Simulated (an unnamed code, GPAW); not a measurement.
# CO in line between two Sn chains: transmission at several levels, part 3 of 3

How well does CO in line between two Sn chains conduct at low bias, and how far do basis and functional move the answer?

GPAW 26.7.0 and the unnamed code; unnamed-code plane waves; Landauer transmission by layers, zero bias (the session's first sound run).

So far, transmission at the Fermi level (one spin): step 2 (plane-wave reference (PBE)) 1.86; step 4 (GPAW, dzp, PBE, GPAW) 1.90; step 5 (GPAW, szp: basis = "szp(dzp)", PBE, GPAW) 1.89; step 6 (minimal basis, PBE, GPAW) 1.91; step 7 (LDA in the dzp basis: xc = "LDA") 1.90.

## Step 10: Temperature 150, broadening 1e-05, basis sz(dzp)

Temperature enters only through the Fermi window. The broadening keeps the Green's functions finite; too large a value absorbs electrons where channels are open and leaks them where none are. A smaller basis is cheaper in every inversion.

This step: GPAW LCAO, PAW setups; Landauer transmission from Green's functions with principal layers (ASE), zero bias (GPAW 26.7.0).

The input, run.py:

```python
import json
import numpy as np
from ase import Atoms
from ase.transport.calculators import TransportCalculator
from gpaw import GPAW, FermiDirac
from gpaw.lcao.tools import get_lcao_hamiltonian
from scipy.linalg import eigh

# The junction with lead layers at both ends, along the third cell vector
device = Atoms(
    ['Sn', 'Sn', 'Sn', 'Sn', 'Sn', 'C', 'O', 'Sn', 'Sn', 'Sn', 'Sn', 'Sn'],
    positions=[
        [4.50000, 4.50000, 1.37500],
        [4.50000, 4.50000, 4.12500],
        [4.50000, 4.50000, 6.87500],
        [4.50000, 4.50000, 9.62500],
        [4.50000, 4.50000, 12.37500],
        [4.50000, 4.50000, 14.33690],
        [4.50000, 4.50000, 15.49690],
        [4.50000, 4.50000, 17.34870],
        [4.50000, 4.50000, 20.09870],
        [4.50000, 4.50000, 22.84870],
        [4.50000, 4.50000, 25.59870],
        [4.50000, 4.50000, 28.34870]],
    cell=[[9.0, 0.0, 0.0], [0.0, 9.0, 0.0], [0.0, 0.0, 29.7237]],
    pbc=True)

# One principal layer of the lead: the first 3 atoms of the device
lead = Atoms(
    ['Sn', 'Sn', 'Sn'],
    positions=[
        [4.50000, 4.50000, 1.37500],
        [4.50000, 4.50000, 4.12500],
        [4.50000, 4.50000, 6.87500]],
    cell=[[9.0, 0.0, 0.0], [0.0, 9.0, 0.0], [0.0, 0.0, 8.25]],
    pbc=True)

settings = dict(mode='lcao', basis='sz(dzp)', xc='PBE', h=0.18,
                occupations=FermiDirac(0.1), maxiter=250,
                mixer=dict(beta=0.1, nmaxold=8, weight=100.0),
                convergence=dict(density=0.0001))
energies = np.arange(-2, 2 + 1e-9, 0.05)
eta = 1e-05
n1, n2 = 1, 1
# k and -k transmit alike, so half of the mesh across the current serves
mesh = [(i, j) for i in range(n1) for j in range(n2) if (i, j) <= (-i % n1, -j % n2)]
weights = np.array([1 if (i, j) == (-i % n1, -j % n2) else 2 for i, j in mesh]) / (n1 * n2)

# [... helper functions left out ...]
fermi_lead = ground_state(lead, (1, 1, 14), 'lead.txt')
fermi_device = ground_state(device, (1, 1, 3), 'device.txt')
# [... loop over the mesh left out, but for ...]
        # Shift the lead onto the potential of the device's first layer
        shift = ((H[:, 0, 0] - H0[:, 0, 0]) / S0[0, 0]).real.mean()
# [...]
kT = 8.617333e-5 * 150
bias = [0.1, 0.2, 0.5, 1.0, 1.5, 2.0]
# [... integrals and printing left out ...]
```

On the command line:

```
$ OMP_NUM_THREADS=1 OPENBLAS_NUM_THREADS=2 python run.py
```

The log of the run:

```text
basis functions: device 98, principal layer 27
Fermi level: lead -3.0928 eV, device -3.0233 eV; lead shifted by 0.0517 eV
largest coupling past the next layer 4.07e-07 eV, largest misfit of the first layer 0.124 eV
  E-E_F (eV)   T (one spin)  [channel counts left out]
    -2.000    4.0475e-02
    -1.950    4.1435e-02
    -1.900    4.2333e-02
    -1.850    4.3178e-02
    -1.800    4.3979e-02
    -1.750    4.4741e-02
    -1.700    4.5471e-02
    -1.650    4.6175e-02
    -1.600    4.6856e-02
    -1.550    4.7518e-02
    -1.500    4.8166e-02
    -1.450    4.8801e-02
    -1.400    4.9427e-02
    -1.350    5.0045e-02
    -1.300    5.0659e-02
    -1.250    5.1269e-02
[...]
1.650    1.2140e+00
     1.700    1.1984e+00
     1.750    1.1834e+00
     1.800    1.1691e+00
     1.850    1.1553e+00
     1.900    1.1421e+00
     1.950    1.1296e+00
     2.000    1.1175e+00
conductance at 150 K: 1.9149 G0 a cell; thermopower 0.4934 uV/K
current from the zero-bias T(E) at 0.1 V: 14.832 uA
current from the zero-bias T(E) at 0.2 V: 29.638 uA
current from the zero-bias T(E) at 0.5 V: 73.645 uA
current from the zero-bias T(E) at 1.0 V: 143.97 uA
current from the zero-bias T(E) at 1.5 V: 208.45 uA
current from the zero-bias T(E) at 2.0 V: 244.25 uA
```

This step gave:

```
conductance                                    : 1.915 G₀
largest coupling past the next principal layer : 4.07e-7 eV
largest misfit of the first principal layer    : 0.1239 eV
shift that aligns the lead                     : 0.05165 eV
basis functions of the junction                : 98
basis functions of a principal layer           : 27
transmission at the Fermi level (one spin)     : 1.915
```

One spin. Table of transmission, zone mean by energy, zero at the Fermi level:

```csv
energy (eV),"transmission, zone mean"
-2.00,0.0405
-1.90,0.0423
-1.80,0.0440
-1.70,0.0455
-1.55,0.0475
-1.45,0.0488
-1.35,0.0500
-1.25,0.0513
-1.15,0.0525
-1.05,0.0537
-0.90,0.0555
-0.80,0.832
-0.70,1.68
-0.60,1.72
-0.50,1.79
-0.40,1.87
-0.25,1.93
-0.15,1.94
-0.05,1.93
0.00,1.92
0.05,1.90
0.15,1.86
0.25,1.82
0.40,1.74
0.50,1.69
0.60,1.64
0.70,1.59
0.80,1.54
0.90,1.50
1.05,1.44
1.15,1.39
1.25,1.36
1.35,1.32
1.45,1.28
1.55,1.25
1.70,1.20
1.80,1.17
1.90,1.14
2.00,1.12
```

Not self-consistent under bias; the bias window is split evenly. Current through one cell, from the zero-bias transmission against bias:

```csv
bias (V),"current through one cell, from the zero-bias transmission (μA)"
0.100,14.8
0.200,29.6
0.500,73.6
1.000,144
1.500,208
2.000,244
```

Transmission of the three most open eigenchannels against energy, zero at the Fermi level:

```csv
energy (eV),channel 1,channel 2,channel 3
-2.00,0.0405,0,0
-1.85,0.0432,0,0
-1.70,0.0455,0,0
-1.60,0.0469,0,0
-1.45,0.0488,0,0
-1.30,0.0507,0,0
-1.15,0.0525,0,0
-1.05,0.0537,0,0
-0.90,0.0555,3.0e-10,3.0e-10
-0.75,0.773,0.773,0.0574
-0.60,0.830,0.830,0.0593
-0.50,0.866,0.866,0.0605
-0.35,0.917,0.917,0.0624
-0.20,0.936,0.936,0.0642
-0.05,0.930,0.930,0.0660
0.00,0.924,0.924,0.0665
0.05,0.917,0.917,0.0671
0.20,0.887,0.887,0.0687
0.35,0.850,0.850,0.0702
0.50,0.811,0.811,0.0716
0.60,0.785,0.785,0.0724
0.75,0.747,0.747,0.0737
0.90,0.712,0.712,0.0749
1.05,0.680,0.680,0.0760
1.15,0.659,0.659,0.0768
1.30,0.629,0.629,0.0780
1.45,0.601,0.601,0.0794
1.60,0.575,0.575,0.0806
1.70,0.558,0.558,0.0818
1.85,0.536,0.536,0.0835
2.00,0.516,0.516,0.0855
```

With these changes, and at 150 K in place of 200 K, the conductance is 1.91 G₀ against 1.89 in the dzp run; T at the Fermi level, which temperature doesn't enter, is 1.92 against 1.90.

## Step 11: Broadening 1e-05: eta = 1e-05

The broadening keeps the Green's functions finite; too large a value absorbs electrons where channels are open and leaks them where none are.

run.py, as its differences from that of step 10:

```diff
@@ -37,3 +37,3 @@
 
-settings = dict(mode='lcao', basis='sz(dzp)', xc='PBE', h=0.18,
+settings = dict(mode='lcao', basis='dzp', xc='PBE', h=0.18,
                 occupations=FermiDirac(0.1), maxiter=250,
@@ -55,3 +55,3 @@
 # [...]
-kT = 8.617333e-5 * 150
+kT = 8.617333e-5 * 200
 bias = [0.1, 0.2, 0.5, 1.0, 1.5, 2.0]
```

The log of the run:

```text
basis functions: device 256, principal layer 69
Fermi level: lead -2.9469 eV, device -2.8949 eV; lead shifted by 0.0472 eV
largest coupling past the next layer 3.84e-07 eV, largest misfit of the first layer 0.088 eV
  E-E_F (eV)   T (one spin)  [channel counts left out]
    -2.000    3.8387e-02
    -1.950    3.9435e-02
    -1.900    4.0411e-02
    -1.850    4.1327e-02
    -1.800    4.2193e-02
    -1.750    4.3019e-02
    -1.700    4.3811e-02
    -1.650    4.4576e-02
    -1.600    4.5319e-02
    -1.550    4.6046e-02
    -1.500    4.6759e-02
    -1.450    4.7462e-02
    -1.400    4.8159e-02
    -1.350    4.8850e-02
    -1.300    4.9538e-02
    -1.250    5.0225e-02
[...]
1.650    1.1555e+00
     1.700    1.1417e+00
     1.750    1.1286e+00
     1.800    1.1162e+00
     1.850    1.1044e+00
     1.900    1.0932e+00
     1.950    1.0826e+00
     2.000    1.0723e+00
conductance at 200 K: 1.8974 G0 a cell; thermopower 0.8265 uV/K
current from the zero-bias T(E) at 0.1 V: 14.696 uA
current from the zero-bias T(E) at 0.2 V: 29.357 uA
current from the zero-bias T(E) at 0.5 V: 72.814 uA
current from the zero-bias T(E) at 1.0 V: 141.77 uA
current from the zero-bias T(E) at 1.5 V: 202.13 uA
current from the zero-bias T(E) at 2.0 V: 232.38 uA
```

This step gave:

```yaml
conductance: 1.897 G₀
largest_coupling_past_the_next_principal_layer: 3.84e-7 eV
largest_misfit_of_the_first_principal_layer: 0.08821 eV
shift_that_aligns_the_lead: 0.04723 eV
basis_functions_of_the_junction: 256
basis_functions_of_a_principal_layer: 69
transmission_at_the_fermi_level_one_spin: 1.899
```

One spin. Transmission, zone mean against energy, zero at the Fermi level:

```csv
energy (eV),"transmission, zone mean"
-2.00,0.0384
-1.90,0.0404
-1.80,0.0422
-1.70,0.0438
-1.55,0.0460
-1.45,0.0475
-1.35,0.0488
-1.25,0.0502
-1.15,0.0516
-1.05,0.0530
-0.90,0.0550
-0.80,0.0564
-0.70,1.57
-0.60,1.73
-0.50,1.79
-0.40,1.86
-0.25,1.92
-0.15,1.93
-0.05,1.91
0.00,1.90
0.05,1.88
0.15,1.83
0.25,1.77
0.40,1.68
0.50,1.62
0.60,1.56
0.70,1.51
0.80,1.46
0.90,1.42
1.05,1.36
1.15,1.32
1.25,1.29
1.35,1.25
1.45,1.22
1.55,1.19
1.70,1.14
1.80,1.12
1.90,1.09
2.00,1.07
```

Not self-consistent under bias; the bias window is split evenly. The current through one cell, from the zero-bias transmission by bias:

```csv
bias (V),"current through one cell, from the zero-bias transmission (μA)"
0.100,14.7
0.200,29.4
0.500,72.8
1.000,142
1.500,202
2.000,232
```

The transmission of the three most open eigenchannels by energy, zero at the Fermi level:

```csv
energy (eV),channel 1,channel 2,channel 3
-2.00,0.0384,0,0
-1.85,0.0413,0,0
-1.70,0.0438,0,0
-1.60,0.0453,0,0
-1.45,0.0475,0,0
-1.30,0.0495,0,0
-1.15,0.0516,0,0
-1.05,0.0530,0,0
-0.90,0.0550,0,0
-0.75,0.350,0.350,0.0571
-0.60,0.836,0.836,0.0591
-0.50,0.866,0.866,0.0605
-0.35,0.910,0.910,0.0624
-0.20,0.930,0.930,0.0641
-0.05,0.923,0.923,0.0658
0.00,0.916,0.916,0.0663
0.05,0.907,0.907,0.0667
0.20,0.868,0.868,0.0681
0.35,0.821,0.821,0.0693
0.50,0.775,0.775,0.0703
0.60,0.746,0.746,0.0709
0.75,0.707,0.707,0.0717
0.90,0.674,0.674,0.0726
1.05,0.644,0.644,0.0734
1.15,0.624,0.624,0.0740
1.30,0.597,0.597,0.0749
1.45,0.570,0.570,0.0760
1.60,0.546,0.546,0.0770
1.70,0.532,0.532,0.0779
1.85,0.513,0.513,0.0794
2.00,0.496,0.496,0.0810
```

The conductance equals that of the dzp run to 0.2 %.

## Step 12: Results

| Quantity | Value |
| --- | --- |
| conductance | 1.89 G₀ |
| transmission at the Fermi level, mean of the spins | 1.90 |
| thermopower | about 0 (under 1.5 μV/K) |

In words: In the dzp basis the junction conducts 1.89 G₀ at 200 K, with T = 1.90 a spin at the Fermi level; the sz basis reaches that conductance within 10 %. Plane waves (PBE) give T = 1.86 there. At the Fermi level the three most open eigenchannels pass 0.91, 0.91 and 0.066. Measured against the first run (pw-pbe), the nearest curve is that of pw-low (r.m.s. 0.019) and the farthest that of szp (0.17). Wall time: 186 s (pw-pbe), on a shared host. The geometry was built from estimated bond lengths and not relaxed, so the numbers describe this model structure. Spin-orbit coupling is left out, which matters for the heavy atoms here. An evenly spaced straight chain is an idealisation: free chains tend to dimerise, zigzag or, where a band edge lies near the Fermi level, turn magnetic. The currents use the zero-bias T(E) throughout, which holds only while the bias is small against the distance to the nearest feature. The energy step is wider than the thermal energy, so the conductance and thermopower rest on interpolation of T(E).

[Logs are printed without paths, hosts, clocks, repeated set-up lines and the standing remarks that a program may print on its own settings, such as how far it seeks lower states.]

[Hosts, paths, dates, database ids (printed as entryN), source tags and the programs' standing remarks are cut or masked in the printed files.]
